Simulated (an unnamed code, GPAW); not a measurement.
## Ga chain with one Sn atom in line: current against bias, fitted and tested on a withheld row

System: Ga chain with one Sn atom in line, 12 Ga and 1 Sn in the cell. Cell as run: a = 9.000, b = 9.000, c = 33.323 Å, angles 90.0, 90.0, 90.0°, 13 atoms.

Method: unnamed-code plane waves; relaxation of the junction with the lead ends held; PAW set soft_1; GPAW LCAO, PAW setups; Landauer transmission from Green's functions with principal layers (ASE), zero bias (GPAW 26.7.0). Settings shared by all rows: DZP basis, PBE, grid spacing 0.2 Å, smearing width 0.1 eV, energies (-2, 2, 0.025) eV, broadening 0.0001 eV, 1×1×3 SCF mesh, 15 k-points along the leads, period 7.65 Å, temperature 300 K. Spin-orbit coupling is left out, which matters for the heavy atoms here. The currents use the zero-bias T(E) throughout, which holds only while the bias is small against the distance to the nearest feature.

Current through one cell, from the zero-bias transmission. not self-consistent under bias; the bias window is split evenly.

Results; the value marked ? is withheld:

| bias (V) | current (μA) |
| --- | --- |
| 0.1 | 7.9 |
| 0.2 | 15.9 |
| 0.5 | ? |
| 1 | 86.3 |
| 1.5 | 138.1 |
| 2 | 186.0 |

What current should the row at bias = 0.5 V hold? Fit a suitable law to the other rows.

**Law.** With a transmission fixed at zero bias and a window split evenly, the current is odd in the bias: the first term is the conductance and the next ones follow the change of the transmission across the window. In symbols, I = c1 V + c3 V³ + c5 V⁵, with current in μA.

**Fit.** Least squares on 5 rows gives c1 = 78.75, c3 = 8.9335 and c5 = -1.3426.

| bias (V) | computed | fit | computed − fit |
| --- | --- | --- | --- |
| 0.1 | 7.9 | 7.88 | 0.02 |
| 0.2 | 15.9 | 15.82 | 0.08 |
| 1 | 86.3 | 86.34 | -0.04 |
| 1.5 | 138.1 | 138.08 | 0.02 |
| 2 | 186.0 | 186.00 | 0.00 |

In this fit the linear term is a conductance of 1.02 G₀ (G₀ = 77.48 μS).

**Prediction.** At bias = 0.5 V the law predicts 40.45 μA. The computed value is 41.4 μA, 0.95 above the prediction (2.3 % of it). The row lies between fitted rows, so this is an interpolation. The miss is 23 times the rms residual of the fit, 0.04.

Cost of the run (GPAW, transmission, PBE, LCAO, Ga12Sn, 13 atoms, k-mesh 1×1×3, basis dzp, transverse mesh 1×1): 85 s of wall time on 1 thread of Intel Xeon Platinum 8488C (Sapphire Rapids), shared host.

[Hosts, paths, dates, database ids (printed as entryN), source tags and the programs' standing remarks are cut or masked in the printed files.]
